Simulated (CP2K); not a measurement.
# Near-edge X-ray absorption of benzimidazole by TDDFT, part 2 of 2

Where do the core excitations of benzimidazole lie (N K edge), and which settings decide that?

CP2K 2026.2; core excitations of benzimidazole by linear-response TDDFT with core-valence separation.

So far. Step 2 (Relaxing the start structure): The optimisation converged. Bond lengths (Å): C1–C2 1.412, C1–C9 1.393, C2–C3 1.395, C3–C4 1.397, C4–N5 1.386, C4–C8 1.420, N5–C6 1.382, C6–N7 1.317, N7–C8 1.394, C8–C9 1.402, C–H 1.087 to 1.090, N–H 1.013.

### 4. GW2X correction, N K edge

Level of this step: core excitations by linear-response TDDFT with core-valence separation, all-electron GAPW, PBEh(45%), GW2X correction of the core level (CP2K).

Changed: GW2X switched on. The orbitals of the earlier run with this functional and basis are copied in, so most of the SCF is skipped.

run.inp reads:

```
&GLOBAL
  PROJECT mol
  RUN_TYPE ENERGY
  PRINT_LEVEL LOW
  PREFERRED_DIAG_LIBRARY SCALAPACK
&END GLOBAL
&FORCE_EVAL
  &DFT
    BASIS_SET_FILE_NAME EMSL_BASIS_SETS
    POTENTIAL_FILE_NAME POTENTIAL
    AUTO_BASIS RI_XAS MEDIUM
    CHARGE 0
    &MGRID
      CUTOFF 300
      REL_CUTOFF 50
      NGRIDS 5
    &END MGRID
    &QS
      METHOD GAPW
    &END QS
    &POISSON
      PERIODIC NONE
      PSOLVER WAVELET
    &END POISSON
    &SCF
      SCF_GUESS RESTART
      EPS_SCF 1.0E-07
      MAX_SCF 60
    &END SCF
    &XC
      &XC_FUNCTIONAL
        &HYB_GGA_XC_PBEH
          _BETA 0.45
        &END HYB_GGA_XC_PBEH
      &END XC_FUNCTIONAL
      &HF
        FRACTION 0.45
        &MEMORY
          MAX_MEMORY 6000
        &END MEMORY
      &END HF
    &END XC
    &XAS_TDP
      &DONOR_STATES
        DEFINE_EXCITED BY_INDEX
        ATOM_LIST 5 7
        STATE_TYPES 1s 1s
        N_SEARCH 9
        LOCALIZE
      &END DONOR_STATES
      TAMM_DANCOFF T
      N_EXCITED 30
      GRID N 150 200
      &KERNEL
        RI_REGION 3
        &XC_FUNCTIONAL
          &HYB_GGA_XC_PBEH
            _BETA 0.45
          &END HYB_GGA_XC_PBEH
        &END XC_FUNCTIONAL
        &EXACT_EXCHANGE
          FRACTION 0.45
        &END EXACT_EXCHANGE
      &END KERNEL
      &GW2X
      &END GW2X
    &END XAS_TDP
    &LOCALIZE
    &END LOCALIZE
  &END DFT
  &SUBSYS
    &CELL
      ABC 15 15 15
      PERIODIC NONE
    &END CELL
    &TOPOLOGY
      &CENTER_COORDINATES
      &END CENTER_COORDINATES
    &END TOPOLOGY
    &COORD
      C    -2.042523   -0.510135    0.004901
      C    -1.826307    0.884548    0.040313
      C    -0.539658    1.422979    0.045177
      C     0.520513    0.513107    0.011538
      N     1.897452    0.669754    0.006750
      C     2.445419   -0.598517   -0.040205
      N     1.545968   -1.559482   -0.066818
      C     0.322265   -0.892584   -0.031172
      C    -0.980631   -1.411326   -0.030830
      H    -3.065453   -0.885394    0.004130
      H    -2.684134    1.555823    0.064798
      H    -0.378404    2.500425    0.073067
      H     2.408071    1.544972    0.025698
      H     3.522054   -0.746306   -0.049865
      H    -1.144633   -2.487864   -0.057482
    &END COORD
    &KIND C
      BASIS_SET aug-cc-pVDZ
      POTENTIAL ALL
    &END KIND
    &KIND N
      BASIS_SET aug-cc-pVDZ
      POTENTIAL ALL
    &END KIND
    &KIND H
      BASIS_SET aug-cc-pVDZ
      POTENTIAL ALL
    &END KIND
  &END SUBSYS
&END FORCE_EVAL
```

Command:

```
OMP_NUM_THREADS=2 cp2k.psmp -i run.inp -o run.out
```

Numbers of over 12 decimals in the logs are rounded to 6 here.

Log:

```text
 [... SCF ...]
 Total energy:                                              -379.506196
 [...]
  # Start of calculations for donor state of type 1s for atom   5 of kind N
    The following localized MO(s) have been associated with the donor state(s)
    based on the overlap with the components of a minimal STO basis:
                                             Spin   MO index     overlap(sum)
                                                1          1          0.99027
    The next best overlap for spin 1 is 0.00000 for MO with index    1
    Mulliken population analysis retricted to the associated MO(s) yields:
                                                  Spin  MO index     charge
                                                     1         1      0.990
    - GW2X correction for donor MO with spin  1 and MO index    1:
                             iteration                convergence (eV)
                                     1                       14.268446
                                     2                        3.655850
                                     3                        0.082686
                                     4                        0.000035
      Final GW2X shift for this donor MO (eV):   4.758920
    Calculations done:
    First singlet XAS excitation energy (eV):                403.114257
    Ionization potentials for XPS (GW2X):                    406.961249
  # Start of calculations for donor state of type 1s for atom   7 of kind N
    The following localized MO(s) have been associated with the donor state(s)
    based on the overlap with the components of a minimal STO basis:
                                             Spin   MO index     overlap(sum)
                                                1          2          0.99133
    The next best overlap for spin 1 is 0.00000 for MO with index    1
    Mulliken population analysis retricted to the associated MO(s) yields:
                                                  Spin  MO index     charge
                                                     1         2      0.991
    - GW2X correction for donor MO with spin  1 and MO index    2:
                             iteration                convergence (eV)
                                     1                       13.972756
                                     2                        3.923774
                                     3                        0.104115
                                     4                        0.000060
      Final GW2X shift for this donor MO (eV):   4.786270
    Calculations done:
    First singlet XAS excitation energy (eV):                400.342400
    Ionization potentials for XPS (GW2X):                    405.061513
  !===========================================================================!
  !     End of TDDFPT driven X-rays absorption spectroscopy calculations      !
  !===========================================================================!
 ENERGY| Total FORCE_EVAL ( QS ) energy [hartree]           -377.499857
```

Run time: 56 s. Hardware: 2 threads of Arm Neoverse V2, shared host; peak memory 4.2 GiB; 1.7 min of CPU time.

The closing ENERGY line (-377.500 Ha) differs from the SCF total energy (-379.506 Ha); it is printed after the GW2X step and isn't used here.

Against PBEh(45%) in aug-cc-pVDZ, the leading lines move by +4.75 eV (N5, to 403.11) and +4.78 eV (N7, to 400.34).

| atom | GW2X shift (eV) | core ionisation energy (eV) | leading line (eV) | term value (eV) |
| --- | --- | --- | --- | --- |
| N5 | 4.76 | 406.96 | 403.11 | 3.85 |
| N7 | 4.79 | 405.06 | 400.34 | 4.72 |

### 5. Another basis, N K edge

Changed: basis from aug-cc-pVDZ to pc-2.

run.inp reads:

```
&GLOBAL
  PROJECT mol
  RUN_TYPE ENERGY
  PRINT_LEVEL LOW
  PREFERRED_DIAG_LIBRARY SCALAPACK
&END GLOBAL
&FORCE_EVAL
  &DFT
    BASIS_SET_FILE_NAME EMSL_BASIS_SETS
    POTENTIAL_FILE_NAME POTENTIAL
    AUTO_BASIS RI_XAS MEDIUM
    CHARGE 0
    &MGRID
      CUTOFF 300
      REL_CUTOFF 50
      NGRIDS 5
    &END MGRID
    &QS
      METHOD GAPW
    &END QS
    &POISSON
      PERIODIC NONE
      PSOLVER WAVELET
    &END POISSON
    &SCF
      SCF_GUESS ATOMIC
      EPS_SCF 1.0E-07
      MAX_SCF 60
    &END SCF
    &XC
      &XC_FUNCTIONAL
        &HYB_GGA_XC_PBEH
          _BETA 0.45
        &END HYB_GGA_XC_PBEH
      &END XC_FUNCTIONAL
      &HF
        FRACTION 0.45
        &MEMORY
          MAX_MEMORY 6000
        &END MEMORY
      &END HF
    &END XC
    &XAS_TDP
      &DONOR_STATES
        DEFINE_EXCITED BY_INDEX
        ATOM_LIST 5 7
        STATE_TYPES 1s 1s
        N_SEARCH 9
        LOCALIZE
      &END DONOR_STATES
      TAMM_DANCOFF T
      N_EXCITED 30
      GRID N 150 200
      &KERNEL
        RI_REGION 3
        &XC_FUNCTIONAL
          &HYB_GGA_XC_PBEH
            _BETA 0.45
          &END HYB_GGA_XC_PBEH
        &END XC_FUNCTIONAL
        &EXACT_EXCHANGE
          FRACTION 0.45
        &END EXACT_EXCHANGE
      &END KERNEL
    &END XAS_TDP
    &LOCALIZE
    &END LOCALIZE
  &END DFT
  &SUBSYS
    &CELL
      ABC 15 15 15
      PERIODIC NONE
    &END CELL
    &TOPOLOGY
      &CENTER_COORDINATES
      &END CENTER_COORDINATES
    &END TOPOLOGY
    &COORD
      C    -2.042523   -0.510135    0.004901
      C    -1.826307    0.884548    0.040313
      C    -0.539658    1.422979    0.045177
      C     0.520513    0.513107    0.011538
      N     1.897452    0.669754    0.006750
      C     2.445419   -0.598517   -0.040205
      N     1.545968   -1.559482   -0.066818
      C     0.322265   -0.892584   -0.031172
      C    -0.980631   -1.411326   -0.030830
      H    -3.065453   -0.885394    0.004130
      H    -2.684134    1.555823    0.064798
      H    -0.378404    2.500425    0.073067
      H     2.408071    1.544972    0.025698
      H     3.522054   -0.746306   -0.049865
      H    -1.144633   -2.487864   -0.057482
    &END COORD
    &KIND C
      BASIS_SET pc-2
      POTENTIAL ALL
    &END KIND
    &KIND N
      BASIS_SET pc-2
      POTENTIAL ALL
    &END KIND
    &KIND H
      BASIS_SET pc-2
      POTENTIAL ALL
    &END KIND
  &END SUBSYS
&END FORCE_EVAL
```

Log:

```text
 [... SCF ...]
 Total energy:                                              -379.589542
 [...]
  # Start of calculations for donor state of type 1s for atom   5 of kind N
    The following localized MO(s) have been associated with the donor state(s)
    based on the overlap with the components of a minimal STO basis:
                                             Spin   MO index     overlap(sum)
                                                1          1          0.99914
[...]
Mulliken population analysis retricted to the associated MO(s) yields:
                                                  Spin  MO index     charge
                                                     1         2      0.999
    Calculations done:
    First singlet XAS excitation energy (eV):                395.095094
  !===========================================================================!
  !     End of TDDFPT driven X-rays absorption spectroscopy calculations      !
  !===========================================================================!
 ENERGY| Total FORCE_EVAL ( QS ) energy [hartree]           -379.589542
```

The job ended after 3.7 min (2 threads; peak memory 7.2 GiB).

Against PBEh(45%) in aug-cc-pVDZ, the leading lines move by -0.42 eV (N5, to 397.94) and -0.46 eV (N7, to 395.10); the strength of N5's goes from 0.0276 to 0.0289. The next line of N5 over the strength cut lies 0.96 eV higher, against 0.85.

| atom | energy (eV) | states | strength, one atom |
| --- | --- | --- | --- |
| N5 (bonded to 2 C and H) | 397.94 | 1 | 0.0289 |
|  | 398.90 | 1 | 0.0188 |
|  | 399.73 | 1 | 0.0036 |
|  | 401.27 | 1 | 0.0033 |
| N7 (bonded to 2 C) | 395.10 | 1 | 0.0477 |
|  | 397.85 | 1 | 0.0068 |
|  | 399.69 | 1 | 0.0026 |
|  | 399.87 | 1 | 0.0039 |

### 6. The N K edge level by level

```
           level  exact exchange (%)  N5 (eV)  N7 (eV)
       PBEh(45%)                  45   398.36   395.56
PBEh(45%) + GW2X                  45   403.11   400.34
```

Leading lines.

### 7. What came out

| Property | Result |
| --- | --- |
| N 1s ionisation energy, PBEh(45%) + GW2X | N5 406.96 and N7 405.06 eV |
| N K edge, leading lines, PBEh(45%) + GW2X | N5 403.11 eV and N7 400.34 eV |

What this shows: At PBEh(45%) + GW2X the leading lines run from N7 (bonded to 2 C) to N5 (bonded to 2 C and H) over 2.77 eV. Lines are vertical, at one geometry, with no vibrational structure. GW2X ionisation energies and lines can be off by 1 to 2 eV either way, and a good line position may hide errors that cancel. These values hold no scalar relativity, about 0.2 eV for N 1s. Rydberg lines, and the discretised continuum above threshold, depend on the basis and the box.

[Banner, clock and machine lines of the logs are left out without a mark of their own.]

[Logs are printed without paths, hosts, clocks, repeated set-up lines and the standing remarks that a program may print on its own settings, such as how far it seeks lower states.]

[Hosts, paths, dates, database ids (printed as entryN), source tags and the programs' standing remarks are cut or masked in the printed files.]
